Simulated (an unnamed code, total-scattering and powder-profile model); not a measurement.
# Mg₂CrCu₂: G(r) from the structure

Space group Immm (no. 71), a = 4.1357 Å, b = 5.1241 Å, c = 7.5438 Å.

```
site  atom    x       y       z
  4h    Cu  1/2  0.2694       0
  2a    Cr    0       0       0
  4j    Mg    0     1/2  0.1986
```

A made-up structure: cell and coordinates come from a PBEsol relaxation of a made-up starting structure.

G(r) = 4πr[ρ(r) − ρ₀] is calculated in real space: each pair gives a Gaussian of variance (Ui + Uj)(1 − δ₂/r² + Qbroad²r²) and weight bi bj/⟨b⟩², damped by exp(−(Qdamp r)²/2) and cut at Qmax. Settings: X-ray weights (bi = Z), Uiso Cu 0.0125, Cr 0.0139, Mg 0.0144 Å², Qmax 20 Å⁻¹, Qdamp 0.06 Å⁻¹, Qbroad 0.01 Å⁻¹, δ₂ 0 Å², r up to 12.0 Å.

Predict G(r) up to 12 Å.

| maximum (Å) | G (Å⁻²) | heaviest pairs near it |
| --- | --- | --- |
| 2.70 | 2.7 | Cu–Cr 2.486 Å, 2 per Cu on average; Cu–Mg 2.660 to 2.814 Å, 6 per Cu on average; Cu–Cu 2.761 Å, 1 per Cu on average |
| 4.25 | 1.6 | Cu–Cu 4.136 to 4.306 Å, 6 per Cu on average; Cu–Cr 4.277 Å, 2 per Cu on average; Cr–Cr 4.136 Å, 2 per Cr on average |

Weights bi bj/⟨b⟩² an atom pair: Cu–Cu 1.87, Cu–Cr 1.55, Cu–Mg 0.77, Cr–Cr 1.28, Cr–Mg 0.64, Mg–Mg 0.32.

Further pairs under 3.3 Å, not among the heaviest above: Cu–Cu 2.363 Å, 1 per Cu; Cr–Mg 2.968 Å, 4 per Cr; Mg–Mg 2.996 Å, 1 per Mg; Cr–Mg 3.074 Å, 4 per Cr.

Maxima of clear prominence from the shortest distance on, r in Å (G in Å⁻²): 2.70 (2.7), 4.25 (1.6), 4.99 (4.4), 5.68 (-1.0), 6.69 (2.6), 7.67 (1.5), 8.83 (4.0), 9.96 (0.5), 10.60 (1.1), 11.18 (1.7), 11.74 (0.3).

```text
 0.90  -0.71   1.00  -0.79   1.10  -0.86   1.20  -0.94
 1.30  -1.02   1.40  -1.09   1.50  -1.17   1.60  -1.25
 1.70  -1.33   1.80  -1.40   1.90  -1.47   2.00  -1.47
 2.10  -1.29   2.20  -0.71   2.30   0.32   2.40   1.47
 2.50   2.24   2.60   2.58   2.70   2.70   2.80   2.50
 2.90   1.82   3.00   0.77   3.10  -0.31   3.20  -1.18
 3.30  -1.76   3.40  -2.11   3.50  -2.35   3.60  -2.46
 3.70  -2.29   3.80  -1.75   3.90  -0.94   4.00  -0.07
 4.10   0.80   4.20   1.46   4.30   1.41   4.40   0.50
 4.50  -0.52   4.60  -0.72   4.70   0.12   4.80   1.77
 4.90   3.62   5.00   4.42   5.10   3.29   5.20   1.00
 5.30  -0.80   5.40  -1.43   5.50  -1.33   5.60  -1.06
 5.70  -0.97   5.80  -1.16   5.90  -1.54   6.00  -1.96
 6.10  -2.32   6.20  -2.28   6.30  -1.36   6.40   0.28
 6.50   1.74   6.60   2.45   6.70   2.60   6.80   2.25
 6.90   1.00   7.00  -0.81   7.10  -1.99   7.20  -1.95
 7.30  -1.27   7.40  -0.43   7.50   0.52   7.60   1.33
 7.70   1.49   7.80   0.93   7.90   0.02   8.00  -1.01
 8.10  -1.97   8.20  -2.46   8.30  -2.26   8.40  -1.43
 8.50  -0.08   8.60   1.61   8.70   3.16   8.80   3.96
 8.90   3.83   9.00   2.96   9.10   1.62   9.20   0.13
 9.30  -1.13   9.40  -2.04   9.50  -2.61   9.60  -2.64
 9.70  -1.90   9.80  -0.66   9.90   0.30  10.00   0.36
10.10  -0.42  10.20  -1.33  10.30  -1.49  10.40  -0.62
10.50   0.59  10.60   1.10  10.70   0.57  10.80  -0.21
10.90  -0.20  11.00   0.61  11.10   1.45  11.20   1.69
11.30   1.27  11.40   0.44  11.50  -0.20  11.60  -0.14
11.70   0.28  11.80   0.17
```
(pairs of r in Å and G in Å⁻²)

Run time: 95 s on 4 threads of Intel Xeon at 2.60GHz (Ice Lake), shared host (unnamed code, cell relaxation, PBEsol, spin-polarised, Mg2CrCu2, 5 atoms, k-mesh 9×9×9, cutoff 420 eV).

[Logs are printed without paths, hosts, clocks, repeated set-up lines and the standing remarks that a program may print on its own settings, such as how far it seeks lower states.]

[A formula made up here can match a known compound.]
